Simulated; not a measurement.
# Ionisation potential and electron affinity of Ge3F2 (fluorine-terminated (110) film, 3 layers)

Aim: where the band edges of Ge3F2 (fluorine-terminated (110) film, 3 layers) lie below the vacuum, level by level.

Calculated with an electronic-structure code; density functionals and G0W0, plane waves, PAW, Coulomb interaction cut off across the vacuum.

**1. Starting point**

The cell holds 10 atoms: 6 Ge and 4 F. Cell: a = 4.001 Å, b = 5.658 Å, c = 36.800 Å, α = 90.0°, β = 90.0°, γ = 90.0°. It derives from Ge. Vacuum lies along c.

The structure was relaxed with PBEsol (ions only). The runs that relaxed it are not among those shown. The Coulomb interaction is cut off across the vacuum.

**2. PBEsol, 6×4×1 mesh**

Levels along a band path, at the cheap level, show where the edges lie and whether the meshes to come will hold them.

This step: DFT, PBEsol, plane waves, PAW; PAW set soft_1.

input.yaml

```yaml
crystal:
  lattice:
    - [4.000810168, 0.0, 0.0]
    - [0.0, 5.658, 0.0]
    - [0.0, 0.0, 36.8]
  atoms:
    - { symbol: Ge, position: [0.0, 0.0031341128, 0.4458517281] }
    - { symbol: Ge, position: [0.0, 0.7493803981, 0.5] }
    - { symbol: Ge, position: [0.5, 0.5006196019, 0.5] }
    - { symbol: Ge, position: [0.5, 0.2468658872, 0.4458517281] }
    - { symbol: Ge, position: [0.0, 0.0031341128, 0.5541482719] }
    - { symbol: Ge, position: [0.5, 0.2468658872, 0.5541482719] }
    - { symbol: F, position: [0.0, 0.8189139309, 0.4079086255] }
    - { symbol: F, position: [0.5, 0.4310860691, 0.4079086255] }
    - { symbol: F, position: [0.0, 0.8189139309, 0.5920913745] }
    - { symbol: F, position: [0.5, 0.4310860691, 0.5920913745] }
  periodic: [true, true, false]
kpoints:
  mp_grid: { grid: [6, 4, 1] }
  band_path:
    path: [[0, 0, 0], [0.5, 0, 0], [0.5, 0.5, 0], [0, 0.5, 0], [0, 0, 0]]
    npoints: 10
hamiltonian:
  xc: pbesol
  pseudopotentials: { kind: paw, paw: { folder: soft_1 }, xc_functional: pbe }
scf:
  occupations: { method: fermi_dirac, width: 0.02 }
  n_extra_bands: 7
output:
  eigenvalues: true
  forces: true
  stress: true
  write_density: true
  write_potential: true
  elf: true
  volumetric_format: npy
```

On the command line:

```console
$ dft run input.yaml --threads 3 --pin off --max-ram 92160MiB --backend cuda --events-out ev --progress --plain --runs-dir out --devices 1 --max-vram 13GiB
```

Numbers of over 12 decimals in the logs are rounded to 6 here.

What it wrote:

```text
scf.n_extra_bands = 7 over 56 filled bands (N_el = 112.0): the run solves 63 bands
GPUs: using 1 of 1 available (devices: 1).
Engine: dft, x86_64-unknown-linux-gnu
Pseudopotentials: kind: paw
Pseudopotential: Ge, paw, valence charge 14, recommended cutoff 420 eV (normal), soft_1/Ge.paw
Pseudopotential: F, paw, valence charge 7, recommended cutoff 420 eV (normal), soft_1/F.paw
Functional definition: PBEsol
  exchange = pbesol_x
  correlation = pbesol_c
device memory: the entry about to start is reckoned to put 6.9 GiB on a device that reports 37.5 GiB free (of which the cap on the GPU budget leaves the run 13.0 GiB)
GPU FFT provider: cuFFT
GPU libraries: cuBLAS 13.8.2, cuFFT 12.4.0, cuSOLVER 12.3.4
Crystal: 10 atoms, lattice volume = 833.026 Å³
Basis set: ecut = 420 eV, 16365 PW (Γ), exchange–correlation on 54×80×500 points (8 copies of the dense FFT grid, shifted against one another)
Bands: 63, of which v1, the nominal top of the filled ones, is band 56 counted from 1 (55 counted from 0)
Symmetry: 8 space group operations
Space group: Pmma (ITA 51), of the structure as read, at distance tolerance 9.4e-5 Å
k-points: 12 of 24
Non-local potential: Ge, projectors of the file, l = 0: 2, l = 1: 2, l = 2: 3, l = 3: 1
Non-local potential: F, projectors of the file, l = 0: 2, l = 1: 2, l = 2: 1
PAW form: soft (Blöchl's): semilocal exchange-correlation on the pseudo side does not see the compensation charge
PAW frozen core: Ge, regenerated for the run's functional, and the local potential with it (the file was generated under x = pbe(κ = 0.804, μ = 0.219515), c = pbe(β = 0.066725))
PAW frozen core: F, regenerated for the run's functional, and the local potential with it (the file was generated under x = pbe(κ = 0.804, μ = 0.219515), c = pbe(β = 0.066725))
PAW one-centre angular grid: Ge, 590 points (default); XC on 64 Gauss nodes
PAW one-centre angular grid: F, 110 points (default); XC on 64 Gauss nodes
Initial density: superposition of atomic densities (neutral atoms: chi_scale 0, normalization atom)
Initial wavefunctions: pseudopotential atomic-orbital guess
GPU buffer pool allocated for 270000 grid points (all kernels)
GPU transforms: local potential and band sums: pruned to the plane-wave sphere, on 27×40×250
Functional: x = pbesol(κ = 0.804, μ = 0.123457), c = pbesol(β = 0.046)
SCF iter   1: F=—  HF=-28724.861541 eV  |F-HF|=—  |Δ(HF+E_count)|=         —  Δρ=3.64e-2  dr2=1.10e1  ethr=3.10e-3  ⟨swp⟩=10.0  Hψ=3842  notcnv=0
preconditioner: auto → Resta (q_TF=auto, 1.953 Å⁻¹)  ε∞=1.5  [insulator: Δε(μ)=0.505 eV  Ē_g=20.120 eV  σ=0.020 eV  W_gap=1.00  n_scr=98 (ndim 8)  ℏωp=13.6 eV  f_vac=0.752  D(μ)=0.00/eV (n_scr^D=0)  ε∞_Penn≈1.5  vacuum switching on, ρ_ref=2.9e-2 e/Å³]
SCF iter   2: F=—  HF=-28723.148155 eV  |F-HF|=—  |Δ(HF+E_count)|=    1.71e0  Δρ=3.04e-2  dr2=5.59e0  ethr=3.10e-3  ⟨swp⟩=4.8  Hψ=1563  notcnv=0  defer=22
SCF iter   3: F=—  HF=-28722.191095 eV  |F-HF|=—  |Δ(HF+E_count)|=   9.57e-1  Δρ=9.39e-3  dr2=6.50e-1  ethr=3.10e-3  ⟨swp⟩=3.6  Hψ=1400  notcnv=0  defer=24
SCF iter   4: F=—  HF=-28722.101665 eV  |F-HF|=—  |Δ(HF+E_count)|=   8.94e-2  Δρ=3.00e-3  dr2=1.07e-1  ethr=5.81e-4  ⟨swp⟩=3.9  Hψ=1388  notcnv=0  defer=22
SCF iter   5: F=—  HF=-28722.086529 eV  |F-HF|=—  |Δ(HF+E_count)|=   1.51e-2  Δρ=1.04e-3  dr2=1.19e-2  ethr=9.58e-5  ⟨swp⟩=3.9  Hψ=1179  notcnv=0  defer=22
SCF iter   6: F=—  HF=-28722.084508 eV  |F-HF|=—  |Δ(HF+E_count)|=   2.02e-3  Δρ=2.44e-4  dr2=3.60e-4  ethr=1.06e-5  ⟨swp⟩=3.1  Hψ=1307  notcnv=0  defer=22
SCF iter   7: F=—  HF=-28722.084471 eV  |F-HF|=—  |Δ(HF+E_count)|=   3.67e-5  Δρ=9.79e-5  dr2=9.09e-5  ethr=3.21e-7  ⟨swp⟩=3.2  Hψ=1350  notcnv=0  defer=22
SCF iter   8: F=—  HF=-28722.084811 eV  |F-HF|=—  |Δ(HF+E_count)|=   3.40e-4  Δρ=1.30e-5  dr2=1.55e-6  ethr=8.12e-8  ⟨swp⟩=2.4  Hψ=981  notcnv=0  defer=22
SCF iter   9: F=-28722.084811 eV  HF=-28722.084811 eV  |F-HF|=2.16e-8  |Δ(HF+E_count)|=   9.76e-8  Δρ=2.95e-6  dr2=3.20e-8  ethr=8.93e-11  ⟨swp⟩=23.2  Hψ=9430  notcnv=0
SCF 1 converged in 9 iterations: F = -28722.084811 eV  dr2 = 3.20e-8
  Residual-converged pass: ⟨swp⟩=1.2  Hψ=825  notcnv=0  max |occ|·‖R‖ = 7.0e-9 eV (tolerance 1.0e-8 eV)  dr2=3.20e-8  dr2_onsite=1.04e-8  max |Δocc| = 9.8e-18
[...]
device memory: the entry about to start is reckoned to put 5.1 GiB on a device that reports 42.5 GiB free (of which the cap on the GPU budget leaves the run 13.0 GiB)
NSCF: frozen V_eff on 41 k-points
WARN: The output density's exchange-correlation potential varies sharply where the density is thin. Do not read a vacuum level from v_tot or v_xc, or from such a field of the output density. On a cell that repeats whose density bears no net charge and no dipole along the vacuum's axis use v_es (v_loc + v_h of the components); under efield.dipole_correction with no amplitude use v_es + v_field, which holds any externa [...]
SCF converged after 9 iterations
Free energy (F): -28722.084811 eV
Harris-Foulkes:  -28722.084811 eV  (|F-HF|=2.16e-8)
Internal energy: -28722.084811 eV  (E = F + TS)
E sigma→0 (E₀):  -28722.084811 eV
Entropy (-TS):   -0.000000 eV (-0.000 meV/atom)
Fermi energy:    -6.493201 eV
--- Per-component energies (eV) ---
  E_band       = -2656.137538
  E_kinetic    = 1341.990028
  E_local      = -348733.576463  (includes V_loc(G=0)·N_el)
  E_nonlocal   = 1672.262980
  E_hartree    = 172945.038004
  E_xc         = -725.719404
  E_vxc        = -776.898741  (∫ρ·V_xc dr)
  E_paw        = -12632.062420  (= ΣΔE_a)
  E_vpaw       = -2049.996558  (= ΣTr[D̂ρ^β])
  E_aug_tail   = 0.002904  (compensation charges beyond the density's cutoff)
  E_ewald      = 157404.302163
  E_core_change = 5.677397  (= ΣΔE_core)
  E_smearing   = -0.000000  (= −TS)
  E_closure    = 0.000000  (closes the sum)
  Σ components = -28722.084811   (vs F -28722.084811, Δ=0.00e0)
--- Forces (eV/Å), atoms counted from 1 ---
  atom   1  Ge    -0.00000000    -0.00434100     0.00051869
  atom   2  Ge    -0.00000000     0.00358689    -0.00000000
  atom   3  Ge     0.00000000    -0.00358689     0.00000000
  atom   4  Ge     0.00000000     0.00434100     0.00051869
  atom   5  Ge    -0.00000000    -0.00434100    -0.00051869
  atom   6  Ge     0.00000000     0.00434100    -0.00051869
  atom   7  F     -0.00000000    -0.00054717    -0.00165421
  atom   8  F      0.00000000     0.00054717    -0.00165421
  atom   9  F     -0.00000000    -0.00054717     0.00165421
  atom  10  F      0.00000000     0.00054717     0.00165421
  max |Σ_I F_I| component: 1.08e-19 eV/Å
--- 2D stress c σ (N/m, compression-positive) ---
        2.468215      -0.000000       0.000000
       -0.000000       0.641517       0.000000
        0.000000       0.000000       0.000000
  P = ½ c Tr σ = 1.5549 N/m
--- Band table (eV; the first three rows and the last of 12) ---
  k-point 0: bands = [... 52 lower, -8.9410, -8.5661, -7.5463, -6.7891, -5.8454, -5.5659, -5.0100, -4.6423, ... 3 higher]
  k-point 1: bands = [... 52 lower, -8.7417, -8.3139, -7.5073, -7.2605, -6.1759, -5.2364, -5.2256, -4.3365, ... 3 higher]
  k-point 2: bands = [... 52 lower, -8.3532, -7.8685, -7.6219, -7.4681, -6.1743, -5.5424, -5.0362, -4.1344, ... 3 higher]
  k-point 11: bands = [... 52 lower, -8.8097, -8.8097, -8.7033, -8.7033, -5.2587, -5.2587, -3.3545, -3.3545, ... 3 higher]
```

Elapsed: 10 s, on 1 × NVIDIA H100 80GB HBM3 (shared by 6 runs) with 3 threads of AMD EPYC 7R13 (Zen 3), shared host; peak memory 1.4 GiB; 14 s of CPU time.

Numbers from this step:

```yaml
filled_bands: 56
gap: 0.5809 eV
valence_top_at: Γ
conduction_bottom_at: k = (0.000, 0.350, 0.000)
least_direct_gap: 0.9390 eV
cell_height: 36.8 Å
thickness_between_outer_atoms: 6.778 Å
ionisation_potential_top_face: 6.789 eV
electron_affinity_top_face: 6.208 eV
```

The gap is indirect, with the least direct gap 0.36 eV higher.

Table of planar mean of the electrostatic potential energy by height above the sheet's middle:

height above the sheet's middle (Å), planar mean of the electrostatic potential energy (eV) and a bar from the least value:
```
       -6        0.0 ##############################
       -5        0.0 ##############################
       -4       -1.8 #########################
       -3       -7.3 ###########
       -2      -11.2 #
       -1       -7.4 ###########
        0      -11.6 
        1       -7.4 ###########
        2      -11.2 #
        3       -7.3 ###########
        4       -1.8 #########################
        5        0.0 ##############################
        6        0.0 ##############################
```

**3. HSE06, 6×4×1 mesh**

The screened hybrid is the usual rung above semilocal functionals: a quarter of exact exchange, cut off beyond a few ångström.

This step: DFT, HSE06, plane waves, PAW; PAW set soft_1.

Edit input.yaml of step 2 so:

```diff
@@ -20,9 +20,15 @@
   band_path:
-    path: [[0, 0, 0], [0.5, 0, 0], [0.5, 0.5, 0], [0, 0.5, 0], [0, 0, 0]]
-    npoints: 10
+    path:
+      - [0.0, 0.0, 0.0]
+      - [0.5, 0.0, 0.0]
+      - [0.5, 0.5, 0.0]
+      - [0.0, 0.5, 0.0]
+      - [0.0, 0.35, 0.0]
+      - [0.0, 0.1, 0.0]
+    npoints: 1
 hamiltonian:
-  xc: pbesol
-  pseudopotentials: { kind: paw, paw: { folder: soft_1 }, xc_functional: pbe }
+  xc: hse06
+  pseudopotentials: { kind: paw, paw: { folder: soft_1 } }
 scf:
-  occupations: { method: fermi_dirac, width: 0.02 }
+  occupations: { method: fixed }
   n_extra_bands: 7
@@ -30,7 +36 @@
   eigenvalues: true
-  forces: true
-  stress: true
-  write_density: true
-  write_potential: true
-  elf: true
-  volumetric_format: npy
```

What it wrote:

```text
[...]
GPUs: using 1 of 1 available (devices: 1).
[...]
davidson cushion auto → on  (no smearing: the cushion is to keep the highest requested band from converging to the state above it; pin scf.eigensolver.cushion to override)
[...]
GPU FFT provider: cuFFT
GPU libraries: cuBLAS 13.8.2, cuFFT 12.4.0, cuSOLVER 12.3.4
Crystal: 10 atoms, lattice volume = 833.026 Å³
Basis set: ecut = 420 eV, 16365 PW (Γ)
Bands: 63, of which v1, the nominal top of the filled ones, is band 56 counted from 1 (55 counted from 0)
Symmetry: 8 space group operations
[...]
k-points: 12 of 24
[...]
GPU buffer pool allocated for 270000 grid points (all kernels)
[...]
iter 1 solved again at ethr=1.19e-2 eV; its pass at ethr=1.00e-1 eV (dr2=1.34e1 eV) is discarded
[...]
NSCF: frozen V_eff on 6 k-points
hybrid SCF converged: 2 outer / 11 inner (+9 warm-up), last move |dexx| = 6.12e-6 eV, tail = 1.95e-7 eV
Stability not checked: this state was not tested for a lower state beside it, because the functional holds exact exchange (a hybrid, or Hartree-Fock), whose exchange loop this test does not read (fock_operator; see scf.lower_state_search)
Free energy (F): -29007.059830 eV
Frozen-core exchange: fock
[...]
Internal energy: -29007.059830 eV  (E = F + TS)
E sigma→0 (E₀):  -29007.059830 eV
Fermi energy:    -7.398868 eV
[...]
--- Band table (eV; the first three rows and the last of 12) ---
  k-point 0: bands = [... 52 lower, -9.7769, -9.2322, -8.2913, -7.3989, -5.5096, -5.4628, -4.8103, -4.4615, ... 3 higher]
  k-point 1: bands = [... 52 lower, -9.5421, -9.0855, -8.2567, -7.9146, -5.9684, -5.1033, -5.0613, -4.0917, ... 3 higher]
  k-point 2: bands = [... 52 lower, -9.0396, -8.6494, -8.3490, -8.2219, -6.0485, -5.3458, -4.8943, -3.7727, ... 3 higher]
  k-point 11: bands = [... 52 lower, -9.7017, -9.7017, -9.4691, -9.4691, -5.0595, -5.0595, -3.0905, -3.0905, ... 3 higher]
  the weakly bound empty levels are not read free of the cell's end (exact_exchange)
```

The job ended after 87 s (1 × NVIDIA H100 80GB HBM3 (shared by 6 runs) with 3 threads; peak memory 2.7 GiB; 2.7 min of CPU time).

This step gave:

* gap: 1.349 eV
* valence top at: Γ
* conduction bottom at: k = (0.000, 0.350, 0.000)
* least direct gap: 1.866 eV
* cell height: 36.8 Å
* thickness between outer atoms: 6.778 Å
* ionisation potential (top face): 7.399 eV
* electron affinity (top face): 6.050 eV
* exact-exchange fraction: 0.25

The gap stands +0.77 eV against PBEsol.

**4. G0W0@PBEsol, 552 bands, 4×4×1 mesh**

G0W0 replaces the xc potential by the self-energy, built once from these orbitals. Only a window of levels is corrected, while the sums run over the empty bands that the input names. This step takes PAW set soft_1 files.

This step: G0W0 on PBEsol, plane waves, PAW; PAW set soft_1.

Edit input.yaml of step 3 so:

```diff
@@ -18,19 +18,13 @@
 kpoints:
-  mp_grid: { grid: [6, 4, 1] }
-  band_path:
-    path:
-      - [0.0, 0.0, 0.0]
-      - [0.5, 0.0, 0.0]
-      - [0.5, 0.5, 0.0]
-      - [0.0, 0.5, 0.0]
-      - [0.0, 0.35, 0.0]
-      - [0.0, 0.1, 0.0]
-    npoints: 1
+  mp_grid: { grid: [4, 4, 1] }
 hamiltonian:
-  xc: hse06
-  pseudopotentials: { kind: paw, paw: { folder: soft_1 } }
+  xc: pbesol
+  pseudopotentials: { kind: paw, paw: { folder: soft_1 }, xc_functional: pbe }
 scf:
   occupations: { method: fixed }
-  n_extra_bands: 7
-output:
-  eigenvalues: true
+gw:
+  n_empty_bands: 496
+  ecut_chi: 41
+  qp_bands: [v3, c3]
+  qp_kpoints: band_edges
+  screening: { model: contour_deformation }
```

What it wrote:

```text
GPUs: using 1 of 1 available (devices: 1).
[...]
GPU FFT provider: cuFFT
GPU libraries: cuBLAS 13.8.2, cuFFT 12.4.0, cuSOLVER 12.3.4
Crystal: 10 atoms, lattice volume = 833.026 Å³
Basis set: ecut = 420 eV, 16365 PW (Γ)
Bands: 68, of which v1, the nominal top of the filled ones, is band 56 counted from 1 (55 counted from 0)
Symmetry: 8 space group operations
[...]
k-points: 9 of 16
[...]
1    56     -7.2494   -16.8718     1.6605   -15.0565  0.6968    -7.4059    -7.4042  root
[...]
8    56     -8.6961   -17.1938     2.0612   -14.9035  0.6848    -8.9297    -8.9251  root
     8    57     -5.2496   -11.3573    -3.2260   -15.2331  0.7018    -4.5526    -4.5999  root
     8    58     -5.2496   -11.3573    -3.2260   -15.2331  0.7018    -4.5526    -4.5999  root
     8    59     -3.3494    -8.0549    -3.9484   -12.5130  0.6884    -2.8108    -2.8398  root
[key lines of the parts left out:]
SCF converged after 9 iterations
Free energy (F): -28721.944605 eV
Fermi energy:    -6.777070 eV
```

The job ended after 53 s (1 × NVIDIA H100 80GB HBM3 (shared by 6 runs) with 3 threads; peak memory 3.4 GiB).

Numbers from this step:

```
bands summed                                 : 552
plane waves in the screening matrix          : 467
G0W0 gap on the mesh                         : 1.237 eV
k of the valence top                         : 0, 0, 0
k of the conduction bottom                   : 0, -0.5, 0
starting gap on the mesh                     : 0.6067 eV
least direct G0W0 gap on the computed points : 1.729 eV
```

The gap on the mesh goes from 0.61 eV to 1.24 eV, a correction of +0.63 eV. Between the two edge states, bare exchange in place of the xc potential would open the gap by 5.32 eV, and correlation takes back 4.69 eV. The start differs from the 0.58 eV found before because this mesh misses an edge.

**5. G0W0@PBEsol, 1284 bands, 4×4×1 mesh**

Bands and screening cutoff are moved together, since each hides the error of the other.

Edit input.yaml of step 4 so:

```diff
@@ -24,5 +24,6 @@
   occupations: { method: fixed }
+  convergence: { dr2_threshold: 1.0e-10 }
 gw:
-  n_empty_bands: 496
-  ecut_chi: 41
+  n_empty_bands: 1228
+  ecut_chi: 75.0
   qp_bands: [v3, c3]
```

What it wrote:

```text
GPUs: using 1 of 1 available (devices: 1).
[...]
GPU FFT provider: cuFFT
GPU libraries: cuBLAS 13.8.2, cuFFT 12.4.0, cuSOLVER 12.3.4
Crystal: 10 atoms, lattice volume = 833.026 Å³
Basis set: ecut = 420 eV, 16365 PW (Γ)
Bands: 68, of which v1, the nominal top of the filled ones, is band 56 counted from 1 (55 counted from 0)
Symmetry: 8 space group operations
[...]
k-points: 9 of 16
[...]
1    55     -7.4967   -18.2139     1.9405   -15.8170  0.6848    -7.9742    -7.9532  root
[...]
8    56     -8.6961   -17.1936     1.8756   -14.9035  0.6816    -9.1271    -9.1106  root
     8    57     -5.2495   -11.3573    -3.3755   -15.2331  0.6990    -4.7237    -4.7492  root
     8    58     -5.2495   -11.3573    -3.3755   -15.2331  0.6990    -4.7237    -4.7492  root
     8    59     -3.3494    -8.0549    -4.0696   -12.5130  0.6878    -2.9461    -2.9610  root
[key lines of the parts left out:]
SCF converged after 12 iterations
Free energy (F): -28721.944605 eV
Fermi energy:    -6.777018 eV
```

The job ended after 1.8 min (1 × NVIDIA H100 80GB HBM3 (shared by 6 runs) with 3 threads; peak memory 6.9 GiB; 3.2 min of CPU time).

This step gave:

- bands summed: 1284
- plane waves in the screening matrix: 1193
- G0W0 gap on the mesh: 1.380 eV
- k of the valence top: 0, 0, 0
- k of the conduction bottom: 0, -0.5, 0
- starting gap on the mesh: 0.6067 eV
- least direct G0W0 gap on the computed points: 1.865 eV

Against the run with 4×4×1 mesh, 496 empty bands, screening to 41 eV, PAW set soft_1 files, the gap moves by +0.14 eV.

**6. Edges on one scale**

Energies in eV below the vacuum level of the top face. Times are wall times on 1 × NVIDIA H100 80GB HBM3 (shared by 6 runs) with 3 threads of AMD EPYC 7R13 (Zen 3), shared host, good to a factor of about two.

| level | mesh | ionisation potential | electron affinity | difference | time |
| --- | --- | --- | --- | --- | --- |
| PBEsol | 6×4×1 | 6.79 | 6.21 | 0.58 | 10 s |
| HSE06 | 6×4×1 | 7.40 | 6.05 | 1.35 | 87 s |
| G0W0@PBEsol, 552 bands | 4×4×1 | 6.86 | 5.63 | 1.24 | 53 s |
| G0W0@PBEsol, 1284 bands | 4×4×1 | 7.14 | 5.76 | 1.38 | 1.8 min |

**7. Summary of results**

| Property | Result |
| --- | --- |
| PBEsol | IP 6.79 eV, EA 6.21 eV |
| HSE06 | IP 7.40 eV, EA 6.05 eV |
| G0W0@PBEsol, 1284 bands (short of the band limit) | IP 7.14 eV, EA 5.76 eV |
| estimated G0W0 limit | IP 7.36 eV, EA 5.87 eV |
| known limits | not at the basis limit; coarse mesh for a sheet; no spin-orbit coupling |

In words: From 552 to 1284 bands the ionisation potential grows by +0.28 eV while the gap changes by +0.14 eV. A line in one over the bands estimates limits of 7.36 eV and 5.87 eV. Absolute G0W0 levels, the valence edge above all, usually converge more slowly with bands than the gap, and all values hold for this one mesh. In a film the band edges may be surface states, so its gap need not approach the bulk's. At these cutoffs the gaps of films stand short of the band limit, often by tenths of an eV, while the trend with thickness is less touched. The mesh in the plane is coarse for a sheet; gap and any exciton binding can still move on denser ones. The many-body steps are scalar-relativistic: spin-orbit coupling is not in them.

[Paths, hosts, dates, memory and timing lines, banners, echoed tables and standing remarks are left out of the program output.]

[Logs are printed without paths, hosts, clocks, repeated set-up lines and the standing remarks that a program may print on its own settings, such as how far it seeks lower states.]

[Runs of the session that timed out or met a known fault of the program may be left out.]

[Cells called generated may have been cut or substituted from an entry of the Crystallography Open Database or the Materials Project.]

[Hosts, paths, dates, database ids (printed as entryN), source tags and the programs' standing remarks are cut or masked in the printed files.]
